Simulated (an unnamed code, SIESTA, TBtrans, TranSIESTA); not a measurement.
# Transport through 5 layers of Li in Ta(100), on the host's in-plane sites (relaxed at zero bias, lead layers held), part 3 of 5

A study of how the conductance of 5 layers of Li in Ta(100), on the host's in-plane sites (relaxed at zero bias, lead layers held) changes with the level of theory. The current runs along the third cell vector; the first and last atoms are layers of the leads.

SIESTA 5.4.2, the unnamed code, TranSIESTA 5.4.2 and TBtrans 5.4.2; PBE, numerical atomic orbitals (DZP), PseudoDojo norm-conserving files converted to PSML; other levels are named step by step (the session's first sound run).

So far. Step 3 (The same cell by plane waves): At the Fermi level the transmission is 0.560. Step 4 (Bulk run of the lead): SIESTA lists orbital radii in bohr. The longest on the lead's atoms, 6.78 bohr, is 3.59 Å, so two such orbitals overlap up to 7.17 Å; the nearest atoms of layers two apart are 8.63 Å apart. The projectors of the pseudopotentials let the Hamiltonian reach a little farther than the overlap.

## 5. The junction at zero bias, case PBE, DZP

This step: PBE, numerical atomic orbitals (DZP), PseudoDojo norm-conserving files converted to PSML; open system by non-equilibrium Green functions (TranSIESTA 5.4.2).

System of this step: 5 layers of Li in Ta(100), on the host's in-plane sites as built, then relaxed. The cell holds 18 atoms: 13 Ta and 5 Li. Cell: a = 3.320 Å, b = 3.320 Å, c = 30.813 Å, α = 90.0°, β = 90.0°, γ = 90.0°. Regions: left electrode layer, 4 atoms (4 Ta); scattering region, 10 atoms (5 Ta and 5 Li); right electrode layer, 4 atoms (4 Ta). The structure's axis is c.

The scattering region is made self-consistent with the leads attached; the density comes from a contour in the complex plane, and the charge is free to flow in or out.

The input, DEV.fdf:

```
SystemLabel DEV
NumberOfAtoms 18
NumberOfSpecies 2
%block ChemicalSpeciesLabel
  1 73 Ta
  2 3 Li
%endblock ChemicalSpeciesLabel
LatticeConstant 1.0 Ang
%block LatticeVectors
  3.320000 0.000000 0.000000
  0.000000 3.320000 0.000000
  0.000000 0.000000 30.812922
%endblock LatticeVectors
AtomicCoordinatesFormat Ang
%block AtomicCoordinatesAndAtomicSpecies
  0.000000 0.000000 0.830000 1
  1.660000 1.660000 2.490000 1
  0.000000 0.000000 4.150000 1
  1.660000 1.660000 5.810000 1
  -0.000000 -0.000000 7.471426 1
  1.660000 1.660000 8.934039 1
  -0.000001 -0.000000 10.788192 2
  1.660000 1.660000 12.567868 2
  0.000001 0.000000 14.574617 2
  1.660000 1.660000 16.585920 2
  -0.000001 0.000001 18.335836 2
  1.659999 1.660000 20.198333 1
  -0.000000 0.000000 21.661806 1
  1.660000 1.660000 23.312531 1
  0.000000 0.000000 25.002922 1
  1.660000 1.660000 26.662922 1
  0.000000 0.000000 28.322922 1
  1.660000 1.660000 29.982922 1
%endblock AtomicCoordinatesAndAtomicSpecies
XC.Functional GGA
XC.Authors PBE
PAO.BasisSize DZP
PAO.EnergyShift 0.01 Ry
PAO.SplitNorm 0.15
Mesh.Cutoff 300 Ry
ElectronicTemperature 300 K
Spin non-polarized
MaxSCFIterations 200
SCF.MustConverge true
SCF.DM.Tolerance 0.002
SCF.H.Tolerance 0.03 eV
TS.SCF.DM.Tolerance 0.0001
TS.SCF.H.Tolerance 2.205e-04 Ry
SCF.Mixer.Method Pulay
SCF.Mixer.Weight 0.05
SCF.Mixer.History 10
WriteMullikenPop 1
PAO.Polarization.NonPerturbative true
%block kgrid.MonkhorstPack
  8 0 0 0.0
  0 8 0 0.0
  0 0 2 0.0
%endblock kgrid.MonkhorstPack
%block TS.Elecs
  Left
  Right
%endblock TS.Elecs
%block TS.Elec.Left
  HS ELEC.TSHS
  DM-init bulk
  chemical-potential Left
  semi-inf-direction -A3
  electrode-position 1
  bulk true
  Eta 0.0001 eV
  Out-of-core true
  tbt.Out-of-core false
%endblock TS.Elec.Left
%block TS.Elec.Right
  HS ELEC.TSHS
  DM-init bulk
  chemical-potential Right
  semi-inf-direction +A3
  electrode-position end -1
  bulk true
  Eta 0.0001 eV
  Out-of-core true
  tbt.Out-of-core false
%endblock TS.Elec.Right
%block TS.ChemPots
  Left
  Right
%endblock TS.ChemPots
%block TS.ChemPot.Left
  mu V/2
  contour.eq
    begin
      C-Left
      T-Left
    end
%endblock TS.ChemPot.Left
%block TS.Contour.C-Left
  part circle
  from -90.0 eV + V/2 to -10 kT + V/2
  points 40
  method g-legendre
%endblock TS.Contour.C-Left
%block TS.Contour.T-Left
  part tail
  from prev to inf
  points 10
  method g-fermi
%endblock TS.Contour.T-Left
%block TS.ChemPot.Right
  mu -V/2
  contour.eq
    begin
      C-Right
      T-Right
    end
%endblock TS.ChemPot.Right
%block TS.Contour.C-Right
  part circle
  from -90.0 eV - V/2 to -10 kT - V/2
  points 40
  method g-legendre
%endblock TS.Contour.C-Right
%block TS.Contour.T-Right
  part tail
  from prev to inf
  points 10
  method g-fermi
%endblock TS.Contour.T-Right
TS.Elecs.Neglect.Principal true
TS.Contours.Eq.Pole 2.5 eV
%block TS.Contours.nEq
  neq
%endblock TS.Contours.nEq
%block TS.Contour.nEq.neq
  part line
  from -|V|/2 - 5 kT to |V|/2 + 5 kT
  delta 0.02 eV
  method mid-rule
%endblock TS.Contour.nEq.neq
Diag.ParallelOverK true
SaveElectrostaticPotential true
DM.UseSaveDM true
SolutionMethod transiesta
TS.Voltage 0 eV
TS.SCF.dQ.Converge false
TS.Contours.nEq.Eta 0.005 eV
```

Started as:

```console
$ OMP_NUM_THREADS=1 mpirun -n 4 siesta DEV.fdf > dzp.scf0.out
```

The program printed:

```text
[set-up: chosen lines alone; mixer, timer, moment and ruler lines and repeats of a warning are left out throughout]
                           *  WELCOME TO SIESTA  *
reinit: Reading from file DEV.fdf
reinit: System Label: DEV
Semicore shell(s) with  8 electrons included in the valence for Ta
Semicore shell(s) with  2 electrons included in the valence for Li
# WARNING: This information might be incomplete!
siesta: System type = bulk
initatomlists: Number of atoms, orbitals, and projectors:     18   277   456
redata: Spin configuration                          = none
redata: Mesh Cutoff                                 =   300.0000 Ry
redata: Max. number of SCF Iter                     =      200
Total number of electrons:   184.000000
siesta: k-grid: Number of k-points = 77
Electrode: Left has very few k-points in the semi-infinite direction, at least 20 is recommended.
ts: Voltage                                         =    0.0000 Volts
ts: Electronic temperature                          =  300.000000 K
ts: Solution method                                 =    BTD
ts:           >> Electrodes <<
ts: >> Left
ts:   Semi-infinite direction for electrode         = negative wrt. E3
ts:   Chemical shift                                =    0.000000 eV
ts:   Electronic temperature                        =  300.000000 K
ts:   Bulk H, S in electrode region                 =    T
ts: >> Right
ts:   Semi-infinite direction for electrode         = positive wrt. E3
ts:   Chemical shift                                =    0.000000 eV
ts:   Electronic temperature                        =  300.000000 K
ts:   Bulk H, S in electrode region                 =    T
ts:            >> Residual contour <<
ts:    Number of poles                              =   16
ts:          >> Equilibrium contour <<
 Left principal cell is perfect!
 Right principal cell is perfect!
Attempting to read DM, EDM from TSDE file... Failed...
Attempting to read DM from file... Failed...
transiesta: Initialization run using siesta
InitMesh: MESH = 36 x 36 x 324 = 419904
InitMesh: Mesh cutoff (required, used) =   300.000   305.581 Ry
[...]
iscf     Eharris(eV)        E_KS(eV)     FreeEng(eV)     dDmax    Ef(eV) dHmax(eV)
   scf:    1   -22025.812645   -23345.358311   -23345.406823  0.984520 -3.186282349.896175
   scf:    2     7968.130851   -14659.191379   -14659.221135  2.972457  2.417569**********
   scf:    3   -26189.489949   -23436.963028   -23436.983798  2.938966 -2.831759308.423129
   scf:    4   -24001.217665   -23985.322517   -23985.362657  0.334699 -2.923910 19.063329
   scf:    5   -23944.469152   -23978.215644   -23978.254578  0.073180 -2.908289 29.033377
   scf:    6   -23983.197826   -23987.921564   -23987.956822  0.098837 -2.884127 29.111031
   scf:    7   -23308.510985   -23782.178130   -23782.222025  0.198795 -3.556189203.785171
   scf:    8   -24065.178774   -23962.987086   -23963.035664  0.101021 -3.386184 80.612768
   scf:    9   -23919.751606   -23983.995035   -23984.037271  0.086513 -3.203129 49.253329
   scf:   10   -23933.684005   -23961.884830   -23961.927922  0.049217 -3.189399 83.336554
   scf:   11   -23857.528646   -23915.704156   -23915.741119  0.075700 -3.358439124.818490
   scf:   12   -23822.957509   -23970.283706   -23970.337993  0.112523 -3.675930 72.272172
   scf:   13   -23999.929722   -23996.469391   -23996.509902  0.039154 -3.536515  5.939495
   scf:   14   -23997.260584   -23997.430547   -23997.470924  0.029301 -3.650632  4.990271
   scf:   15   -23997.589255   -23997.518427   -23997.558843  0.004106 -3.652536  4.500789
   scf:   16   -23997.716277   -23997.645337   -23997.685865  0.007936 -3.644139  2.195176
   scf:   17   -23997.599666   -23997.659786   -23997.700634  0.004749 -3.634397  1.645708
   scf:   18   -23997.675845   -23997.671248   -23997.712076  0.001310 -3.639664  0.637637
   scf:   19   -23997.673893   -23997.673659   -23997.714567  0.001589 -3.643954  0.087094
   scf:   20   -23997.673297   -23997.673681   -23997.714712  0.001249 -3.648936  0.196574
   scf:   21   -23997.673346   -23997.673546   -23997.714697  0.001199 -3.654403  0.248782
   scf:   22   -23997.673968   -23997.673979   -23997.715131  0.000348 -3.653421  0.024603
SCF Convergence by DM+H criterion
max |DM_out - DM_in|         :     0.0003476331
max |H_out - H_in|      (eV) :     0.0246028088
SCF cycle converged after 22 iterations
[...]
*  WELCOME TO TRANSIESTA  *
[...]
transiesta: Initializing bulk DM in electrodes.
[...]
transiesta: Charge distribution, target =    184.00000
Total charge                  [Q]  :    183.96874
Device                        [D]  :     78.05727
Left                          [E1] :    49.98547
Left                 / device [C1] :     1.96564
Right                         [E2] :    49.98547
Right                / device [C2] :     1.96036
Other                         [O]  :      2.01453
Excess charge                [dQ]  : -3.12617E-02
ts-q:         D        E1        C1        E2        C2         dQ
ts-q:   663.749    49.985     1.680    49.985 -1169.869 -0.586E+03
[...]
iscf     Eharris(eV)        E_KS(eV)     FreeEng(eV)     dDmax    Ef(eV) dHmax(eV)
[... further lines left out ...]
ts-q:     0.114    49.985    -0.173    49.985    -0.143 -0.822E+02
ts-scf:    5    -7373.164378    -7362.712364    -7362.712364  2.074275 -3.653421168.687847
ts-q:     0.115    49.985    -0.173    49.985    -0.144 -0.822E+02
ts-scf:    6    -7362.741262    -7362.833211    -7362.833211  0.097343 -3.653421188.140926
ts-q:     0.111    49.985    -0.179    49.985    -0.133 -0.822E+02
ts-scf:    7    -7362.941001    -7362.850256    -7362.850256  0.857063 -3.653421 14.853015
mix: Pulay -- inversion failed, > SVD [rank/size] 4 / 6
ts-q:     0.110    49.985    -0.179    49.985    -0.132 -0.822E+02
ts-scf:    8    -7362.842358    -7362.866175    -7362.866175  0.055350 -3.653421  2.085066
ts-q:     0.110    49.985    -0.179    49.985    -0.132 -0.822E+02
ts-scf:    9    -7362.864616    -7362.865988    -7362.865988  0.005260 -3.653421  0.810768
ts-q:     0.110    49.985    -0.179    49.985    -0.132 -0.822E+02
ts-scf:   10    -7362.865186    -7362.864208    -7362.864208  0.000436 -3.653421  0.656869
ts-q:     0.110    49.985    -0.179    49.985    -0.132 -0.822E+02
ts-scf:   11    -7362.863512    -7362.862362    -7362.862362  0.000097 -3.653421  0.612917
ts-q:     0.111    49.985    -0.179    49.985    -0.133 -0.822E+02
ts-scf:   12    -7362.869577    -7362.838727    -7362.838727  0.065199 -3.653421 15.532052
ts-q:     0.111    49.985    -0.179    49.985    -0.133 -0.822E+02
ts-scf:   13    -7362.837487    -7362.838182    -7362.838182  0.004597 -3.653421 14.437096
ts-q:     0.110    49.985    -0.179    49.985    -0.132 -0.822E+02
ts-scf:   14    -7362.825644    -7362.842634    -7362.842634  0.060870 -3.653421  0.219414
ts-q:     0.110    49.985    -0.179    49.985    -0.132 -0.822E+02
ts-scf:   15    -7362.836132    -7362.827580    -7362.827580  0.001693 -3.653421  0.006598
ts-q:     0.110    49.985    -0.179    49.985    -0.132 -0.822E+02
ts-scf:   16    -7362.827452    -7362.827223    -7362.827223  0.000026 -3.653421  0.001054
SCF Convergence by DM+H criterion
max |DM_out - DM_in|         :     0.0000264080
max |H_out - H_in|      (eV) :     0.0010542653
     Q(TS) - Q(dev)          :   -82.2159459694
SCF cycle converged after 16 iterations
[...]
siesta: E_KS(eV) =            -2660.2210
[...]
Max 2692.582370    constrained
[...]
Max 2692.582370    constrained
[...]
transiesta: Charge distribution, target =    184.00000
Total charge                  [Q]  :    101.78405
Device                        [D]  :      0.11032
Left                          [E1] :    49.98547
Left                 / device [C1] :    -0.17930
Right                         [E2] :    49.98547
Right                / device [C2] :    -0.13244
Other                         [O]  :      2.01453
Excess charge                [dQ]  : -8.22159E+01
[...]
siesta: Final energy (eV):
siesta:  Band Struct. =  -34774.683488
siesta:       Kinetic =    3701.024804
siesta:       Hartree =  -82077.941098
siesta:         Edftu =       0.000000
siesta:       Eso     =       0.000000
siesta:    Ext. field =       0.000000
siesta:         Exch. =   -3738.916020
siesta:         Corr. =    -261.893916
siesta:     Bulk bias =       0.000000
siesta:   Exch.-corr. =   -4000.809936
siesta:  Ion-electron =   58203.143450
siesta:       Ion-ion =   21514.361823
siesta:       Ekinion =       0.000000
siesta: D3 dispersion =       0.000000
siesta:         Total =   -2660.220957
ts:         E-dN  =       0.000000
ts:     Band Stru =     118.499173
ts:       Kinetic =       2.648087
ts:      Ion-elec =   57198.913900
ts:         Total =   -7362.827223
siesta:         Fermi =      -3.653421
siesta: Atomic forces (eV/Ang):
siesta:      1    0.000000   -0.000000    9.911290
siesta:      2    0.000000    0.000000   74.560913
siesta:      3    0.000001    0.000000  126.141071
siesta:      4   -0.000002   -0.000000 -639.403531
siesta:      5    0.000001   -0.000000-1919.837427
siesta:      6   -0.000026    0.000000 -580.948553
siesta:      7    0.000031    0.000000   56.505067
siesta:      8   -0.000002    0.000000  -20.013529
siesta:      9   -0.000008   -0.000000 -136.680938
siesta:     10   -0.000001    0.000007 -251.304545
siesta:     11    0.000002   -0.000027 -317.322963
siesta:     12    0.000158    0.000025 -621.115034
siesta:     13   -0.000178   -0.000002 1041.247857
siesta:     14    0.000022   -0.000001 2692.582370
siesta:     15   -0.000008    0.000000  808.902300
siesta:     16    0.000004   -0.000000 -154.996944
siesta:     17    0.000000    0.000000 -116.461811
siesta:     18    0.000000   -0.000000  -51.566869
siesta: ----------------------------------------
siesta:    Tot   -0.000006    0.000001    0.198724
[...]
WARNING: BASIS_ENTHALPY and BASIS_HARRIS_ENTHALPY files are deprecated. They will be removed in future releases.
[...]
Mulliken Atomic Populations:
Atom #   charge [q] valence [e]  Species
     1     0.000001   12.999999  Ta
     2    -0.002113   13.002113  Ta
     3     0.025450   12.974550  Ta
     4     1.073579   11.926421  Ta
     5    13.022626   -0.022626  Ta
     6    13.002436   -0.002436  Ta
     7     3.000211   -0.000211  Li
     8     2.999985    0.000015  Li
     9     3.000000    0.000000  Li
    10     2.999976    0.000024  Li
    11     2.999956    0.000044  Li
    12    12.999768    0.000232  Ta
    13    13.001608   -0.001608  Ta
    14    13.018979   -0.018979  Ta
    15     1.026008   11.973992  Ta
    16     0.049125   12.950875  Ta
    17    -0.001649   13.001649  Ta
    18     0.000001   12.999999  Ta
--------------------
 Total    82.215946
[...]
Job completed
Job completed
```

The run finished; it serves as a test, and its numbers are not taken as the result.

The cycle met its tolerances with 82 electrons missing, so this case is not a sound solution and its transmission is not used. The charge balance is the check that shows it.

## 6. Self-consistent junction, 0 V

This step: PBE, numerical atomic orbitals (TZP), PseudoDojo norm-conserving files converted to PSML; open system by non-equilibrium Green functions (TranSIESTA 5.4.2).

Changed here: basis TZP. A smaller basis is cheaper as a rule and a larger one more complete; the conductance shows what that is worth. The electrode was run again at this level first.

DEV.fdf, as its differences from that of step 5:

```diff
@@ -36,3 +36,3 @@
 XC.Authors PBE
-PAO.BasisSize DZP
+PAO.BasisSize TZP
 PAO.EnergyShift 0.01 Ry
```

Started as:

```console
$ OMP_NUM_THREADS=1 mpirun -n 4 siesta DEV.fdf > tzp.scf0.out
```

The program printed:

```text
[...]
initatomlists: Number of atoms, orbitals, and projectors:     18   360   456
siesta: k-grid: Number of k-points = 77
ts: Voltage                                         =    0.0000 Volts
Attempting to read DM, EDM from TSDE file... Failed...
Attempting to read DM from file... Failed...
InitMesh: MESH = 36 x 36 x 324 = 419904
[...]
iscf     Eharris(eV)        E_KS(eV)     FreeEng(eV)     dDmax    Ef(eV) dHmax(eV)
[...]
ts-scf:   21    -7356.468442    -7356.468424    -7356.468424  0.000002 -3.667116  0.003912
ts-q:     0.075    49.925    -0.128    49.925    -0.091 -0.822E+02
ts-scf:   22    -7356.468506    -7356.468393    -7356.468393  0.000010 -3.667116  0.003846
ts-q:     0.075    49.925    -0.128    49.925    -0.091 -0.822E+02
ts-scf:   23    -7356.468408    -7356.468391    -7356.468391  0.000002 -3.667116  0.003660
ts-q:     0.075    49.925    -0.128    49.925    -0.091 -0.822E+02
ts-scf:   24    -7356.468596    -7356.468390    -7356.468390  0.000035 -3.667116  0.000008
[...]
SCF Convergence by DM+H criterion
max |DM_out - DM_in|         :     0.0000347889
max |H_out - H_in|      (eV) :     0.0000077061
     Q(TS) - Q(dev)          :   -82.2194367483
SCF cycle converged after 24 iterations
Total charge                  [Q]  :    101.78056
Excess charge                [dQ]  : -8.22194E+01
siesta:         Total =   -2655.026396
siesta:         Fermi =      -3.667116
Job completed
```

The run finished with changed settings (basis = "TZP"); it serves as a test.

The cycle met its tolerances with 82 electrons missing, so this case is not a sound solution and its transmission is not used. The charge balance is the check that shows it.

## 7. The junction at zero bias

Changed here: basis TZP, energy shift 0.002 Ry. A smaller basis is cheaper as a rule and a larger one more complete; the conductance shows what that is worth. The electrode was run again at this level first.

DEV.fdf, as its differences from that of step 6:

```diff
@@ -37,3 +37,3 @@
 PAO.BasisSize TZP
-PAO.EnergyShift 0.01 Ry
+PAO.EnergyShift 0.002 Ry
 PAO.SplitNorm 0.15
```

Started as:

```console
$ OMP_NUM_THREADS=1 mpirun -n 4 siesta DEV.fdf > long.scf0.out
```

The program printed:

```text
[...]
initatomlists: Number of atoms, orbitals, and projectors:     18   360   456
siesta: k-grid: Number of k-points = 77
ts: Voltage                                         =    0.0000 Volts
Attempting to read DM, EDM from TSDE file... Failed...
Attempting to read DM from file... Failed...
InitMesh: MESH = 36 x 36 x 324 = 419904
[...]
iscf     Eharris(eV)        E_KS(eV)     FreeEng(eV)     dDmax    Ef(eV) dHmax(eV)
[...]
ts-scf:   16    -7407.298492    -7407.299166    -7407.299166  0.000064 -5.270102  0.048028
ts-q:     0.098    50.305    -0.209    50.305    -0.107 -0.819E+02
ts-scf:   17    -7407.298905    -7407.299443    -7407.299443  0.000051 -5.270102  0.046061
ts-q:     0.098    50.305    -0.209    50.305    -0.107 -0.819E+02
ts-scf:   18    -7407.293863    -7407.306759    -7407.306759  0.001409 -5.270102  0.001783
ts-q:     0.098    50.305    -0.209    50.305    -0.107 -0.819E+02
ts-scf:   19    -7407.306634    -7407.307034    -7407.307034  0.000074 -5.270102  0.000096
[...]
SCF Convergence by DM+H criterion
max |DM_out - DM_in|         :     0.0000743545
max |H_out - H_in|      (eV) :     0.0000963986
     Q(TS) - Q(dev)          :   -81.9126039454
SCF cycle converged after 19 iterations
Total charge                  [Q]  :    102.08740
Excess charge                [dQ]  : -8.19126E+01
siesta:         Total =   -2682.029467
siesta:         Fermi =      -5.270102
Job completed
```

The run finished with changed settings (basis = "TZP" and shift = 0.002); it serves as a test.

The cycle met its tolerances with 82 electrons missing, so this case is not a sound solution and its transmission is not used. The charge balance is the check that shows it.

[end of part 3 of 5]

[Logs are printed without paths, hosts, clocks, repeated set-up lines and the standing remarks that a program may print on its own settings, such as how far it seeks lower states.]

[Hosts, paths, dates, database ids (printed as entryN), source tags and the programs' standing remarks are cut or masked in the printed files.]

[The hand estimate by Mott's formula is printed only where it lies within 25 % of the full integral.]
